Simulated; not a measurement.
**What other settings do to the phonons of TaSb (built on the sites of a database entry of TaN)**

Which inputs matter for the phonons of TaSb (built on the sites of a database entry of TaN), and which break the run?

Calculated with an electronic-structure code; DFT LDA, scalar-relativistic, plane waves, norm-conserving pseudopotentials.

Most raw output is cut from this account.

The structure was built from a prototype and need not be the compound's stable phase.

### Step 1. Set-up

The structure is hexagonal, space group P-6m2 (No. 187). The conventional cell has a = 3.523 Å, b = 3.523 Å, c = 3.733 Å, α = 90.00°, β = 90.00°, γ = 120.00°. Nearest to Ta lie 6 Sb at 2.76 Å. Nearest to Sb lie 6 Ta at 2.76 Å. Farther neighbours are not listed.

Coordinates:

```cif
data_structure
_symmetry_space_group_name_H-M 'P 1'
_symmetry_Int_Tables_number 1
_cell_length_a 3.5226
_cell_length_b 3.5226
_cell_length_c 3.7330
_cell_angle_alpha 90.000
_cell_angle_beta 90.000
_cell_angle_gamma 120.000
_cell_volume 40.12
loop_
_atom_site_label
_atom_site_type_symbol
_atom_site_fract_x
_atom_site_fract_y
_atom_site_fract_z
_atom_site_occupancy
Ta1 Ta 0.33333 0.66667 0.50000 1
Sb2 Sb 0.00000 0.00000 0.00000 1
```

### Step 2. Zone-centre response

The cell comes from relaxations at this level that are not shown. The zone centre comes first: it holds the modes that light can see, as far as symmetry allows. No field response is asked, since the mesh shows no gap.

input.yaml reads:

```yaml
crystal:
  lattice:
    - [3.5226379344, 0.0, 0.0]
    - [-1.7613189672, 3.0506939396, 0.0]
    - [0.0, 0.0, 3.7330307281]
  atoms:
    - { symbol: Ta, position: [0.3333333333, 0.6666666667, 0.5] }
    - { symbol: Sb, position: [0.0, 0.0, 0.0] }
kpoints:
  mp_grid: { grid: [12, 12, 10] }
hamiltonian:
  xc: lda
  pseudopotentials: { kind: nc }
scf:
  occupations: { method: methfessel_paxton, width: 0.15 }
output:
  eigenvalues: true
phonons:
  method: dfpt
```

On the command line:

```sh
$ dft run input.yaml --threads 4 --pin off --max-ram 7168MiB --backend cpu --events-out ev --progress --plain --runs-dir out
```

It took 92 s on 4 threads of Arm Neoverse V1, shared host; peak memory 2.2 GiB; 5.9 min of CPU time.

Numbers from this step:

```yaml
volume_per_atom: 20.06 Å³
gap_on_the_k_mesh: 0 eV
sum_rule_residual_before_enforcement: 1.37e-4 eV/Å²
point_group: -6m2
highest_optical_mode_at_the_zone_centre_no_lo_to_term: 215.2 cm⁻¹
lowest_optical_zone_centre_mode: 198.1 cm⁻¹
```

Patterns of degenerate modes are one choice out of their space. Modes at Γ, with each element's share of the kinetic energy:

```
mode  frequency (cm⁻¹)  symmetry  Ta %  Sb %
   1               0.0  acoustic    60    40
   2               0.0  acoustic    60    40
   3               0.0  acoustic    60    40
   4             198.1        E'    40    60
   5             198.1        E'    40    60
   6             215.2      A2''    40    60
```

Displacements in mode 5 (198.1 cm⁻¹), the largest set to 1:
```
Ta1  0.00 -0.67  0.00
Sb2  0.00  1.00  0.00
```

Displacements in mode 6 (215.2 cm⁻¹), the largest set to 1:
```
Ta1  0.00  0.00 -0.67
Sb2  0.00  0.00  1.00
```

Before it was imposed, the acoustic sum rule was missed by 1.4e-4 eV/Å². Small misses are needed for a sound result but don't prove that mesh and cutoff are converged. The lowest optical mode is real, 198 cm⁻¹.

### Step 3. Phonons on a q mesh

Stability and thermal properties need the whole zone. Linear response on a 3×3×2 q mesh gives force constants as far as a supercell of that size would.

input.yaml, the sections that differ from step 2:

```yaml
phonons:
  method: dfpt
  qmesh: [3, 3, 2]
  temperatures: { t_max: 1000, t_step: 50 }
  qpath:
    path:
      - [[0.0, 0.0, 0.0], [0.5, 0.0, 0.0], [0.33333333, 0.33333333, 0.0], [0.0, 0.0, 0.0], [0.0, 0.0, 0.5], [0.5, 0.0, 0.5], [0.33333333, 0.33333333, 0.5], [0.0, 0.0, 0.5]]
      - [[0.5, 0.0, 0.5], [0.5, 0.0, 0.0]]
      - [[0.33333333, 0.33333333, 0.5], [0.33333333, 0.33333333, 0.0]]
    npoints: 10
# crystal, kpoints, hamiltonian, scf, output: as in step 2
```

Run time: 8.7 min. Hardware: 4 threads; peak memory 2.7 GiB.

This step gave:

| Property | Result |
| --- | --- |
| sum-rule residual before enforcement | 1.11e-4 eV/Å² |
| lowest frequency on the path | 0 cm⁻¹ |
| highest frequency on the path or at a solved wavevector | 226.1 cm⁻¹ |
| mean frequency | 150.3 cm⁻¹ |
| Debye temperature (second moment) | 297 K |
| logarithmic mean frequency | 138.9 cm⁻¹ |
| lowest mode on the q mesh (acoustic modes at Γ apart) | 56.51 cm⁻¹ |
| zero-point energy per atom | 27.96 meV |
| heat capacity at 300 K | 23.77 J/(mol atoms K) |
| vibrational entropy at 300 K | 35.67 J/(mol atoms K) |

Frequencies (cm⁻¹) solved at each irreducible wavevector; negative means imaginary. Frequencies by wavevector, by row:

```
q in reciprocal lattice units  star  mode 1  mode 2  mode 3  mode 4  mode 5  mode 6
                        0 0 0     1       0       0       0   198.1   198.1   215.2
                     0 0 -0.5     1   136.5   136.5   144.2   144.2   161.4   200.1
                   0 0.3333 0     6    56.5   116.5   118.8   192.1   197.4   206.9
                0 0.3333 -0.5     6    79.7   104.8   140.6   158.4     214   219.9
              0.3333 0.3333 0     2    86.9   133.2   164.1   184.2     186   204.7
           0.3333 0.3333 -0.5     2    71.6    82.2   128.3     184   221.8   222.4
```

Symmetry leaves 6 wavevectors to solve. The lowest mode among them, the acoustic zeros apart, lies at q = (0, 0.333, 0) and is real, 56.5 cm⁻¹.

### Step 4. Test: finite displacements in a 5×5×3 supercell

The change under test: finite displacements in a 5×5×3 supercell. Against the base run the input also has a cap on SCF iterations.

Changes to input.yaml since step 3:

```diff
@@ -15,2 +15,3 @@
   occupations: { method: methfessel_paxton, width: 0.15 }
+  max_iter: 90
 output:
@@ -18,4 +19,4 @@
 phonons:
-  method: dfpt
-  qmesh: [3, 3, 2]
+  method: fd
+  supercell: [5, 5, 3]
   temperatures: { t_max: 1000, t_step: 50 }
```

The job ended after 0.01 s (4 threads; peak memory 0.15 GiB).

The program refused the input before any cycle.

The program's message: “Error: 3 input errors — fix all and re-run
  1. invalid value for `phonons.supercell`: axis 0: the count 5 must divide kpoints.mp_grid.grid dimension 12 — the displaced supercells solve the k-mesh fol …”

The fault put into the input: a supercell that doesn't divide the k mesh.

### Step 5. Test: coarser exchange-correlation grid

The change under test: coarser exchange-correlation grid. A coarse grid for exchange and correlation breaks translation symmetry slightly, which shows in the acoustic modes. Against the base run the input also has a 2×2×2 q mesh.

Changes to input.yaml since step 4:

```diff
@@ -15,3 +15,2 @@
   occupations: { method: methfessel_paxton, width: 0.15 }
-  max_iter: 90
 output:
@@ -19,4 +18,4 @@
 phonons:
-  method: fd
-  supercell: [5, 5, 3]
+  method: dfpt
+  qmesh: [2, 2, 2]
   temperatures: { t_max: 1000, t_step: 50 }
@@ -28 +27,3 @@
     npoints: 10
+basis:
+  xc_grid: 1
```

Elapsed: 7.7 min, on 4 threads; peak memory 4.1 GiB.

The run was cut off at the time limit after its SCF cycle had converged; no result of it is taken.

### Step 6. Test: first element's mass doubled

The change under test: first element's mass doubled. Force constants stay, and frequencies scale with the masses. Against the base run the input also has a 2×2×2 q mesh.

Changes to input.yaml since step 5:

```diff
@@ -27,3 +27,2 @@
     npoints: 10
-basis:
-  xc_grid: 1
+  masses: [{ species: Ta, mass: 361.896 }]
```

Wall time 4.3 min (4 threads); peak memory 1.7 GiB.

Numbers from this step:

| Item | Value |
| --- | --- |
| highest frequency on the path or at a solved wavevector | 206.2 cm⁻¹ |
| mean frequency | 131.2 cm⁻¹ |
| Debye temperature (second moment) | 266 K |
| logarithmic mean frequency | 117 cm⁻¹ |
| highest optical mode at the zone centre (no LO-TO term) | 192.4 cm⁻¹ |
| lowest optical zone-centre mode | 177.0 cm⁻¹ |
| lowest mode on the q mesh (acoustic modes at Γ apart) | 48.03 cm⁻¹ |
| zero-point energy per atom | 24.4 meV |
| heat capacity at 300 K | 24.00 J/(mol atoms K) |
| vibrational entropy at 300 K | 39.84 J/(mol atoms K) |
| edges of the widest gap between branches, on path and mesh | 117.9, 144.1 cm⁻¹ |

Frequencies (cm⁻¹) solved at each irreducible wavevector; negative means imaginary. Frequencies by wavevector, by row:

```
q in reciprocal lattice units  star  mode 1  mode 2  mode 3  mode 4  mode 5  mode 6
                        0 0 0     1       0       0       0     177     177   192.4
                     0 0 -0.5     1    96.5    96.5   114.1   144.2   144.2   200.1
                     0 -0.5 0     3      48    94.4   109.3   173.4   185.8   199.5
                  0 -0.5 -0.5     3    50.1    75.4    99.9     163   204.6   205.3
```

With first element's mass doubled the lowest optical mode at Γ goes from 198.1 to 177.0 cm⁻¹ and the highest from 215.2 to 192.4 cm⁻¹.

### Step 7. Outcome

```yaml
highest_optical_mode_at_the_zone_centre_no_lo_to_term_base: 215 cm⁻¹
lowest_optical_zone_centre_mode_base: 198 cm⁻¹
highest_optical_mode_at_the_zone_centre_no_lo_to_term_first_element_s_mass_doubled: 192 cm⁻¹
lowest_optical_zone_centre_mode_first_element_s_mass_doubled: 177 cm⁻¹
```

In words: With finite displacements in a 5×5×3 supercell the run was refused at the start: a supercell that doesn't divide the k mesh. With coarser exchange-correlation grid the run was stopped at its time limit after 462 s, which says nothing on the setting. With first element's mass doubled the lowest optical mode at Γ goes from 198.1 to 177.0 cm⁻¹ and the highest from 215.2 to 192.4 cm⁻¹. The q mesh stands for a supercell only 7.5 Å across, so branches between the solved wavevectors are rough. With no gap, or one that is small against the smearing, the frequencies hang on the k mesh and the smearing, most of all near Kohn anomalies. Spin-orbit coupling is left out, which can matter for the heavy elements here. A phonon run warned that its eigensolver left some bands unconverged in a pass. The starting cell was built on a prototype and not taken from a measurement, so the phase need not exist. These are harmonic frequencies at zero temperature: anharmonic shifts, linewidths and thermal expansion are left out.

[Logs are printed without paths, hosts, clocks, repeated set-up lines and the standing remarks that a program may print on its own settings, such as how far it seeks lower states.]

[Hosts, paths, dates, database ids (printed as entryN), source tags and the programs' standing remarks are cut or masked in the printed files.]
